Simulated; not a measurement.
### Tc of Pd-Ag-Ag-Pd stack of (111) layers from its phonons

The cell holds 4 atoms: 2 Pd and 2 Ag. Cell: a = 2.744 Å, b = 2.744 Å, c = 37.968 Å, α = 90.0°, β = 90.0°, γ = 120.0°. Vacuum lies along c.

- method: DFT PBEsol, scalar-relativistic, plane waves, PAW; PAW set soft_1
- program: unnamed code
- settings of one run: cutoff 420 eV, 12×12×1 k-mesh, Methfessel-Paxton occupations, smearing width 0.2 eV, 18×18×1 scattering mesh, 3×3×1 q-mesh, PAW set soft 1
- cost: 10 runs, 65 min in all on 4 threads of Arm Neoverse V1, shared host (the runs of this entry)
- notes: In doubt: the program doubts the meshes or the phonons of the coupling sums (in some of the runs), which bears on λ, Tc and transport values. Values taken over the cell’s volume include its vacuum. The program’s warnings: symmetry narrowed by fft grid and vibrations at or below zero. The resistivity is not converged: the component that moves most changes by 20 % between the two finest meshes at 300 K. The structure is a hand-built model. By the run’s own test λ is not converged in the fine mesh: it moves by 29 % between the two finest, and by up to 206 % in the other runs. The run’s transport test calls it not converged in the mesh; ρ(300 K) moves by 20 % in the component that moves most. μ* is a typed number, phonons are harmonic, and spin fluctuations are left out; with λ this near or under μ*(1 + 0.62 λ), the formulas give Tc only to its order of magnitude, or none.
- meshes: q 3×3×1, k 12×12×1, scattering 18×18×1
- coupling constant λ: 0.194
- log mean phonon energy ħω_log: 15.1 meV

In the last run (PBEsol, q 3×3×1, k 12×12×1, scattering 18×18×1), with λ = 0.19 and ħω_log = 15.1 meV, Tc at μ* = 0.13 is under 1 mK by the formulas. In that run Allen and Dynes's formula gives no transition above 0.05 K at μ* = 0.10 or more.

[Hosts, paths, dates, database ids (printed as entryN), source tags and the programs' standing remarks are cut or masked in the printed files.]
